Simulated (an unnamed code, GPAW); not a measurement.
**Si(111) with SiH2F on 25 % of the top atoms and H on the rest: bands and core levels**

Aim: core-level components, unfolded bands and work function of Si(111) with SiH2F on 25 % of the top atoms and H on the rest.

Main program and level: the unnamed code and GPAW 26.7.0; DFT, PBE, plane-wave PAW, default files, scalar-relativistic, in the first sound run; inputs show where later runs differ.

This is a report of a sequence of runs, with most program output left out.

## (1) The starting structure

The cell holds 35 atoms: 1 F, 9 H and 25 Si. Cell: a = 7.679 Å, b = 7.679 Å, c = 25.218 Å, α = 90.0°, β = 90.0°, γ = 60.0°. It derives from Si. How the cell was made: terminated face; group: SiH2F; share of top atoms: 0.25; rest: H; oxygen in back bonds: 0; lower face: H. Regions: ad, 7 atoms (1 Si, 1 F and 5 H); L1, 4 atoms (4 Si); L2, 4 atoms (4 Si); L3, 4 atoms (4 Si); mid, 4 atoms (4 Si); rest, 12 atoms (8 Si and 4 H). Vacuum lies along c.

## (2) Relaxing the atoms

Levels and vacuum steps follow bond lengths, so the atoms are relaxed first. 12 atoms are held to stand for the bulk. A dipole correction cancels the field between unlike faces.

input.yaml

```yaml
crystal:
  lattice:
    - [7.6791796437, 0.0, 0.0]
    - [3.8395898218, 6.6503646517, 0.0]
    - [0.0, 0.0, 25.2181769138]
  atoms:
    - { symbol: F, position: [4.4819e-05, 0.196456907, 0.722422441] }
    - { symbol: H, position: [0.817008284, 4.0703e-05, 0.720965555] }
    - { symbol: H, position: [0.18295153, 0.817008802, 0.720965555] }
    - { symbol: Si, position: [0.0, 0.0, 0.701231377] }
    - { symbol: H, position: [0.5, 0.0, 0.669508227] }
    - { symbol: H, position: [0.0, 0.5, 0.669508227] }
    - { symbol: H, position: [0.5, 0.5, 0.669508227] }
    - { symbol: Si, position: [0.0, 0.0, 0.615182333] }
[... 23 atom lines left out ...]
    - { symbol: H, position: [0.0, 0.0, 0.277577559] }
    - { symbol: H, position: [0.5, 0.0, 0.277577559] }
    - { symbol: H, position: [0.0, 0.5, 0.277577559] }
    - { symbol: H, position: [0.5, 0.5, 0.277577559] }
kpoints:
  mp_grid: { grid: [3, 3, 1] }
scf:
  occupations: { method: fermi_dirac, width: 0.02 }
  n_extra_bands: 25
hamiltonian:
  xc: pbe
  pseudopotentials: { kind: paw }
output:
  forces: true
  write_potential: true
  volumetric_format: []
efield:
  axis: 3
  dipole_correction: true
relax:
  f_tol: 0.03
  max_steps: 70
  constraints: [{ sites: [23, 24, 25, 26, 27, 28, 29, 30, 31, 32, 33, 34] }]
```

On the command line:

```
> dft run input.yaml --threads 8 --pin off --max-ram 24576MiB --backend cpu --events-out ev --progress --plain --runs-dir out
```

Wall time 1.7 min (8 threads of Arm Neoverse V2, shared host); peak memory 2.7 GiB; 13 min of CPU time.

Step by step:

```csv
step,energy less that of the first step (eV),largest force component (eV/Å)
1,0.0000,2.8860
2,-0.6467,1.0870
3,-0.7590,0.2797
4,-0.7817,0.0481
5,-0.7848,0.0308
6,-0.7832,0.2500
7,-0.7872,0.0635
8,-0.7879,0.1502
9,-0.7895,0.0799
10,-0.7908,0.0055
11,-0.7908,0.0054
12,-0.7916,0.0406
13,-0.7918,0.0433
14,-0.7920,0.0178
15,-0.7920,0.0178
```

Relaxation step 6 was tried and not accepted.

The atoms that moved most (Å):

```csv
atom,dx,dy,dz,length
H3,-0.728,-0.226,0.258,0.805
F1,0.478,-0.573,0.295,0.802
H2,0.125,0.650,0.260,0.711
Si4,-0.064,-0.042,0.234,0.246
H6,-0.006,0.005,0.159,0.160
H7,0.002,0.000,0.159,0.159
H5,-0.001,-0.007,0.159,0.159
Si8,-0.001,0.000,0.047,0.047
```

Numbers from this step:

```
free energy                                                         : -16846.3976 eV
Fermi energy                                                        : 0.1487 eV
symmetry operations                                                 : 1
gap on the k-mesh                                                   : 1.129 eV
ionisation potential, upper face                                    : 5.057 eV
upper vacuum level less the lowest empty level (Kohn–Sham affinity) : 3.928 eV
ionisation potential, lower face                                    : 4.692 eV
```

The relaxation ends 23 meV an atom lower, with a largest force component of 0.018 eV/Å on the free atoms.

## (3) Bands by layer

This is the main run. States are solved along the surface zone's path and weighed by where they lie along the normal, since photoemission sees the top layers. The cell holds 4 small cells, so the bands are unfolded.

input.yaml

```yaml
crystal:
  lattice:
    - [7.6791796437, 0.0, 0.0]
    - [3.8395898218, 6.6503646517, 0.0]
    - [0.0, 0.0, 25.2181769138]
  atoms:
    - { symbol: F, position: [0.1053852149, 0.1103438931, 0.7341307344] }
    - { symbol: H, position: [0.7843506916, 0.097827211, 0.7312890794] }
    - { symbol: H, position: [0.1050679883, 0.7830432483, 0.731182904] }
    - { symbol: Si, position: [-0.0052107783, -0.0063299611, 0.7105053036] }
    - { symbol: H, position: [0.5003304163, -0.0010204538, 0.6758085052] }
    - { symbol: H, position: [-0.0010928948, 0.5006897247, 0.6758280243] }
    - { symbol: H, position: [0.5002439875, 0.5000543881, 0.67581667] }
    - { symbol: Si, position: [-0.0001158596, -2.10075e-05, 0.6170458097] }
[... 23 atom lines left out ...]
    - { symbol: H, position: [0.0, 0.0, 0.277577559] }
    - { symbol: H, position: [0.5, 0.0, 0.277577559] }
    - { symbol: H, position: [0.0, 0.5, 0.277577559] }
    - { symbol: H, position: [0.5, 0.5, 0.277577559] }
kpoints:
  mp_grid: { grid: [3, 3, 1] }
scf:
  occupations: { method: fermi_dirac, width: 0.02 }
  n_extra_bands: 38
hamiltonian:
  xc: pbe
  pseudopotentials: { kind: paw }
output:
  forces: true
  write_potential: true
  volumetric_format: []
  dos:
    projected:
      site_lists:
        adsorbate: [3, 0, 1, 2, 4, 5, 6]
        layer_1: [7, 8, 9, 10]
        layer_2: [11, 12, 13, 14]
        layer_3: [15, 16, 17, 18]
        middle: [19, 20, 21, 22]
        other_layers: [23, 24, 25, 26, 27, 28, 29, 30, 31, 32, 33, 34]
    de: 0.05
    e_range: [-30, 12]
    method: { smearing: { sigma: 0.12, scheme: gaussian } }
  eigenstates:
    kpoints:
      - [0.33333333, -0.33333333, 0.0]
      - [0.25, -0.375, 0.0]
      - [0.16666667, -0.41666667, 0.0]
      - [0.08333333, -0.45833333, 0.0]
      - [0.0, 0.5, 0.0]
      - [-0.08333333, 0.45833333, 0.0]
      # [... 29 more points ...]
      - [0.25, 0.5, 0.0]
      - [0.29166667, -0.41666667, 0.0]
    e_range: [-8.0, 6.0]
    unfold:
      supercell_matrix: [[2, 0, 0], [0, 2, 0], [0, 0, 1]]
      layers:
        axis: 3
        edges: [0.118962, 0.357654, 0.418151, 0.593557, 0.646428, 0.892743]
efield:
  axis: 3
  dipole_correction: true
```

The job ended after 2.5 min (8 threads; peak memory 7.1 GiB).

This step gave:

| Item | Value |
| --- | --- |
| Fermi energy | 0.1466 eV |
| zero of energy | valence-band maximum |
| share of occupied states in no projected shell | 0.0119 of the occupied states in the window |

A(k,E), total over k along the path and E. Zero: valence-band maximum.

Values in eV⁻¹, 12 rows by 16 columns, each cell a mean:
```
2.1 2.8 3.9 3.9 3.4 3.5 2.1 2.4 4.6 3.0 2.4 1.8 1.6 1.1 2.6 2.3
0.7 1.4 2.4 3.3 4.2 4.4 5.7 5.5 3.3 2.3 1.6 1.8 2.0 2.7 2.2 0.8
2.5 2.1 1.8 1.9 2.2 3.0 2.9 3.0 2.5 1.9 1.9 1.5 1.2 2.1 2.0 2.5
0.2 0.2 0.2 0.1 0.2 0.2 0.9 0.5 0.4 1.1 1.7 2.2 2.6 1.5 0.7 0.2
0.1 0.1 0.1 0.1 0.1 0.3 1.0 0.6 0.2 0.1 0.2 0.3 0.3 0.1 0.1 0.1
0.1 0.1 0.1 0.4 1.3 3.1 4.5 4.1 2.2 1.2 0.7 0.3 0.2 0.1 0.1 0.1
0.5 0.9 1.1 2.1 2.9 2.9 1.2 1.9 3.1 2.7 2.5 2.6 2.4 1.8 0.9 0.5
2.3 2.1 3.1 2.4 2.2 0.8 0.5 0.5 1.4 1.9 1.7 2.0 2.1 2.5 2.3 2.3
3.0 3.2 2.5 2.2 1.3 0.9 0.8 0.9 1.0 1.8 1.9 1.7 1.8 2.2 3.2 3.0
1.2 0.8 0.8 1.0 0.6 0.5 0.5 0.5 0.6 0.8 1.1 0.7 0.6 0.5 0.7 1.2
0.7 1.3 1.7 1.4 1.2 1.1 1.1 1.1 1.2 1.3 1.6 1.5 0.7 0.7 0.7 0.7
1.8 1.3 1.2 0.9 0.9 0.9 0.9 0.9 0.9 0.9 1.0 1.5 1.8 1.8 1.8 1.8
```
Columns: k along the path (Å⁻¹) from 0 to 2.58; rows upwards: E (eV) from -7.14 to 5.03.

A(k,E), top over k along the path and E. Zero: valence-band maximum.

Ten even steps from '0' (0.01 eV⁻¹) to '9' (0.92 eV⁻¹), each cell a mean:
```
234433346666666776644333334432
654444443466665554343222212356
222334444333333223222333443322
012211122233333321211222223210
432223222221111111111000111234
112110000000100001111211111111
000000000000000000000011100000
000000000000000000000000000000
000000000000000000000000000000
000000000000000000000000000000
000000000111111100000000000000
000011111111111112111000000000
011101111100000011011111111110
222222221110001111221110111222
443322222222222223322222223334
555444434445554444445677776655
223321111000000011112222222322
111111111111111111111111111111
221222333333333333322222222222
888899999999999999999988888888
222222333433333444332222222222
000011000011111100011110000000
```
Columns: k along the path (Å⁻¹) from 0 to 2.58; rows upwards: E (eV) from -7.14 to 5.03.

A(k,E), middle over k along the path and E. Zero: valence-band maximum.

Ten even steps from '_' (0.02 eV⁻¹) to '@' (2.77 eV⁻¹), each cell a mean:
```
....--++====--====**::..____..--++::..................--::..
::::::==######**::::++::....--**++==------------..__::----::
______..--++****####**@@@@@@%%**====--::::::::::==++----____
__..::::......--==++**######**++--::::........::..--**--..__
**++----======++++****++====++==----::==::..____::--::--++**
..::::....____________--==--....----::::==++==------::::::..
__________________________________..::--::::----==::________
________________________________________..::::::____________
________________________....________________________________
__________________..--++**++==::..__________________________
______________::--==++##%%%%**==::::::::____________________
______..::::::--++****++::--**##++==------------::..________
..::::::....====------______..----====------------==--::::..
==------++**==------__________::::::::::========--::----====
::::--====::..--::..____________::::....::::----==++==--::::
::::----::::::::::................::::............::----::::
====--::....::::__________________..::................--====
..________::..______________________..::__________________..
______..::..__________________________..::__________________
____::::....__________________________....::..______________
====::....................................::--==============
::..__..::..__________________________..::................::
```
Columns: k along the path (Å⁻¹) from 0 to 2.58; rows upwards: E (eV) from -7.14 to 5.03.

A(k,E), bottom over k along the path and E. Zero: valence-band maximum.

Ten even steps from '0' (0.01 eV⁻¹) to '9' (1.96 eV⁻¹), each cell a mean:
```
112344356521112365332221112321
333344543473335864332111102333
001123445559997422212222333210
001100123443333321110111123100
321122222233233222121000121123
001000000001210012222333211110
000000000000000000111112100000
000000000000000000000000000000
000000000000100000000000000000
000000000024542110000000000000
000000012344444321110000000000
000011123331112323322211100000
011101322210000121122333221110
211134212100000021111111121112
112332121000000012211111123211
444322311111111111222111112344
433321100000000000112233333334
000000000000000000000000000000
000010111111110111101000000000
000111111111111111111100000000
111111111111111111111112222211
000011000000000000001110000000
```
Columns: k along the path (Å⁻¹) from 0 to 2.58; rows upwards: E (eV) from -7.14 to 5.03.

Peaks of A(k,E) at the labelled points: for each region the eleven nearest the zero at most, each over 6 % of that point's highest, less those above the energy where the solved bands run out; weight and spread sum the levels within three half widths or 0.3 eV, so near peaks share levels. Peaks of the spectral function, the first 40 of 131 rows:

```csv
point,weight on,E (eV),A (1/eV),weight near the peak,rms spread of levels (eV)
K,total,-5,0.648,0.133,0
K,total,-4.36,3.246,1.042,0.085
K,total,-3.94,5.83,2.278,0.108
K,total,-3.6,3.532,1.112,0.108
K,total,-3.3,2.186,1.235,0.145
K,total,-2.92,2.734,0.736,0.032
K,total,-2.28,6.565,2.112,0.029
K,total,2.44,6.638,2.957,0.095
K,total,3.44,0.843,0.311,0.124
K,total,3.72,0.761,0.387,0.166
K,total,4.46,4.477,2.141,0.1
K,top,-4.36,0.273,0.085,0.09
K,top,-3.98,0.331,0.091,0.071
K,top,-3.6,0.768,0.38,0.143
K,top,-3.32,0.625,0.322,0.136
K,top,-2.92,0.664,0.195,0.053
K,top,-2.22,0.322,0.133,0.1
K,top,2.44,0.674,0.323,0.102
K,top,3.46,0.259,0.117,0.123
K,top,3.7,0.254,0.149,0.167
K,top,4.38,0.81,0.47,0.128
K,top,4.44,0.812,0.425,0.107
K,middle,-6.58,3.466,1.127,0.021
K,middle,-4.36,1.947,0.655,0.076
K,middle,-3.98,1.542,0.522,0.074
K,middle,-3.6,0.757,0.206,0.09
K,middle,-3.28,0.612,0.136,0.064
K,middle,-2.92,1.177,0.323,0.018
K,middle,-2.28,3.431,1.096,0.023
K,middle,2.44,3.337,1.43,0.09
K,middle,4.48,1.339,0.619,0.096
K,middle,5.12,0.288,0.169,0.18
K,bottom,-4.36,0.51,0.166,0.098
K,bottom,-3.92,1.816,0.604,0.079
K,bottom,-3.6,1.063,0.279,0.038
K,bottom,-3.28,0.578,0.144,0.076
K,bottom,-2.92,0.418,0.102,0.018
K,bottom,-2.28,1.07,0.333,0.015
K,bottom,2.44,1.032,0.475,0.099
K,bottom,3.44,0.204,0.076,0.124
```

The DOS has structure finer than the step of the table below, so its rows give means over 1 eV, whole bins alone (the curve runs from -26.6 to 4.84 eV). Peaks (eV: height): total -6.6: 29.9, -1.7: 25.9, 3.6: 30.6, 4.2: 42.4; Si 3p -2.3: 23.5, -1.7: 23.6, 3.6: 19.0, 4.2: 22.5; Si 3s -9.8: 7.76, -9.5: 8.66, -9.0: 9.35, -6.6: 11.9; H 1s -6.6: 2.11, -6.0: 2.08, -4.0: 3.33, -3.6: 4.23; F 2p -8.7: 1.24, -5.8: 8.03, -5.0: 1.27.

The DOS by E, zero at the valence-band maximum; means over each step; values in states/eV/cell:

```csv
E (eV),total,Si 3p,Si 3s,H 1s,F 2p,F 2s
-26,0,0,0,0,0,0
-25,1.91,0.133,0.0789,0.00333,0.0249,1.67
-24,0.0879,0.00612,0.00363,1.5e-4,0.00114,0.0765
-23,0,0,0,0,0,0
-22,0,0,0,0,0,0
-21,0,0,0,0,0,0
-20,0,0,0,0,0,0
-19,0,0,0,0,0,0
-18,0,0,0,0,0,0
-17,0,0,0,0,0,0
-16,0,0,0,0,0,0
-15,0,0,0,0,0,0
-14,0,0,0,0,0,0
-13,0,0,0,0,0,0
-12,0.154,0.00767,0.141,0.00355,3.5e-5,1.4e-5
-11,3.94,0.732,3.06,0.118,0.00379,0.00128
-10,7.22,1.80,5.05,0.279,0.0383,0.00874
-9,10.3,2.54,6.52,0.628,0.460,0.0641
-8,5.09,1.46,2.95,0.461,0.165,0.0154
-7,8.76,3.78,3.95,0.708,0.209,0.00627
-6,13.5,5.03,3.58,1.37,3.36,0.0137
-5,4.26,1.80,1.08,0.641,0.672,4.4e-4
-4,13.9,9.86,1.09,2.48,0.293,4.6e-4
-3,17.0,13.9,0.871,1.77,0.292,5.6e-4
-2,19.1,17.5,0.687,0.612,0.0752,7.0e-4
-1,8.87,8.21,0.124,0.364,0.0279,2.6e-4
0,1.83,1.78,1.0e-4,1.0e-3,2.5e-4,4.6e-5
1,2.06,1.17,0.570,0.0414,0.00109,5.1e-4
2,11.4,6.25,3.06,0.382,0.0206,0.0123
3,19.1,11.1,3.33,0.939,0.0425,0.0308
4,27.1,15.0,3.08,1.17,0.0407,0.0248
```

This run's widths, added to any smearing of the DOS itself: Gaussian 0.2 eV, Lorentzian 0.05 eV plus 0.08 an eV of depth. Intensity against binding energy, zero at the valence-band maximum; values in % of the maximum within 13 eV:

```csv
binding energy (eV),21.2 eV,60 eV,1486.7 eV,8047.8 eV,9251.7 eV
0,2.81,2.10,4.33,1.60,1.53
2,29.9,18.7,39.4,16.3,15.7
4,67.3,23.7,37.8,22.4,22.0
6,83.5,81.5,71.2,60.3,60.1
8,22.3,14.9,61.8,61.0,61.0
10,15.2,10.6,75.8,77.1,77.1
12,-,1.80,12.9,13.1,13.1
14,-,0.590,2.95,2.83,2.83
16,-,0.375,1.68,1.48,1.47
18,-,0.332,1.47,1.15,1.13
20,-,0.425,1.97,1.34,1.31
22,-,0.924,4.51,2.77,2.69
24,-,4.62,23.2,13.7,13.2
26,-,2.56,12.8,7.57,7.31
```

Maxima picked by a test of local sharpness, so broad peaks and shoulders can be missing; peaks within 0.45 eV of a curve's cut are left out. Valence peaks, by row, the first 40 of 42 rows:

```csv
photon energy (eV),binding energy (eV),height (% of the maximum within 13 eV),main shell,its share (%)
21.2,8.838,28.45,H 1s,47.63
21.2,5.788,96.55,F 2p,57.54
21.2,3.588,100,H 1s,78.1
21.2,1.688,34.44,H 1s,51.69
21.2,1.138,30.23,H 1s,60.16
21.2,0.438,6.417,Si 3p,68.3
60,24.69,6.61,F 2s,91.67
60,8.788,20.97,F 2p,47.9
60,5.788,100,F 2p,87.58
60,3.538,35.7,F 2p,45.5
60,2.288,22.2,Si 3p,69.55
60,1.688,19.44,Si 3p,78.16
60,1.088,15.25,Si 3p,74.52
60,0.438,5.314,Si 3p,85.31
1487,24.69,33.18,F 2s,97.17
1487,9.138,100,Si 3s,92.62
1487,7.288,56.21,Si 3s,89.71
1487,6.538,85.69,Si 3s,85.07
1487,5.888,72.44,Si 3s,74.89
1487,3.538,45.57,Si 3s,48.46
1487,2.288,45.32,Si 3p,67.94
1487,1.688,42.89,Si 3p,71.68
1487,1.088,28.11,Si 3p,79.98
1487,0.438,10.82,Si 3p,86.75
8048,24.69,19.51,F 2s,96.12
8048,9.188,100,Si 3s,97.97
8048,7.288,54.7,Si 3s,97.98
8048,6.538,80.03,Si 3s,97.42
8048,5.938,60.45,Si 3s,95.98
8048,3.538,27.04,Si 3s,87.37
8048,2.638,19.79,Si 3s,80.49
8048,1.688,17.17,Si 3s,72.94
8048,1.138,8.967,Si 3s,63.15
9252,24.69,18.84,F 2s,96.02
9252,9.188,100,Si 3s,98.12
9252,7.288,54.67,Si 3s,98.2
9252,6.538,79.93,Si 3s,97.74
9252,5.938,60.23,Si 3s,96.48
9252,3.588,26.6,Si 3s,89.16
9252,2.638,19.26,Si 3s,82.84
```

From the valence-band maximum. The planar mean, electrostatic potential by z:

```csv
z (Å),"planar mean, electrostatic potential (eV)"
0.0,4.90
0.5,4.82
1.0,4.75
1.5,4.69
2.0,4.69
2.5,4.69
3.0,4.69
3.5,4.69
4.0,4.69
4.5,4.69
5.0,4.69
5.5,4.66
6.0,4.55
6.5,4.04
7.0,2.11
7.5,1.82
8.0,-4.01
8.5,-9.71
9.0,-11.0
9.5,-6.82
10.0,-0.0113
10.5,2.07
11.0,-1.91
11.5,-8.43
12.0,-11.2
12.5,-8.50
13.0,-2.03
13.5,2.02
14.0,0.145
14.5,-6.72
15.0,-11.1
15.5,-9.83
16.0,-4.10
16.5,1.81
17.0,2.03
17.5,2.03
18.0,1.32
18.5,1.31
19.0,3.90
19.5,4.90
20.0,5.03
20.5,5.05
21.0,5.06
21.5,5.06
22.0,5.06
22.5,5.06
23.0,5.06
23.5,5.06
24.0,5.06
24.5,5.00
25.0,4.93
```

The intensity has structure finer than the step of the table below, so its rows give means over 2 eV, whole bins alone (the curve runs from -26.6 to 1.44 eV). Peaks (eV: height): F K -5.8: 100.0; F K, E along x -5.9: 80.3; F K, E along y -5.8: 108; F K, E along z -5.8: 112; Si K-beta -2.2: 100.0.

Shapes are the site's partial DOS without matrix elements, which overweights lines from ligand s bands. The intensity by emission energy less the core level's binding energy, zero at the valence-band maximum; means over each step; 7 of 9 lines; values in % of the unpolarised maximum:

```csv
emission energy less the core level's binding energy (eV),F K,"F K, E along x","F K, E along y","F K, E along z",Si K-beta,"Si K-beta, E along x","Si K-beta, E along y"
-24,0.323,0.543,0.244,0.183,0.354,0.515,0.294
-22,0.169,0.233,0.145,0.127,0.263,0.307,0.248
-20,0.167,0.204,0.153,0.143,0.296,0.311,0.292
-18,0.214,0.255,0.199,0.188,0.392,0.400,0.393
-16,0.311,0.374,0.288,0.270,0.579,0.588,0.586
-14,0.516,0.648,0.468,0.432,1.02,1.04,1.05
-12,1.15,1.60,0.983,0.879,3.13,3.25,3.25
-10,6.34,10.8,4.77,3.48,11.4,12.1,12.1
-8,15.2,24.0,12.5,9.18,16.7,17.3,17.3
-6,69.0,59.9,70.5,76.7,28.5,26.4,26.9
-4,24.7,19.7,29.8,24.5,59.4,54.9,56.5
-2,6.61,3.58,6.14,10.1,90.8,90.6,91.0
0,1.24,0.842,1.03,1.85,24.9,28.5,28.5
```

(Part 1 of 2 ends here.)

[Logs are printed without paths, hosts, clocks, repeated set-up lines and the standing remarks that a program may print on its own settings, such as how far it seeks lower states.]

[Hosts, paths, dates, database ids (printed as entryN), source tags and the programs' standing remarks are cut or masked in the printed files.]

[Maps of the electrostatic potential energy from the unnamed code leave out the sawtooth potential of an applied field or a dipole correction, so their vacuum need not be flat; work functions include it.]
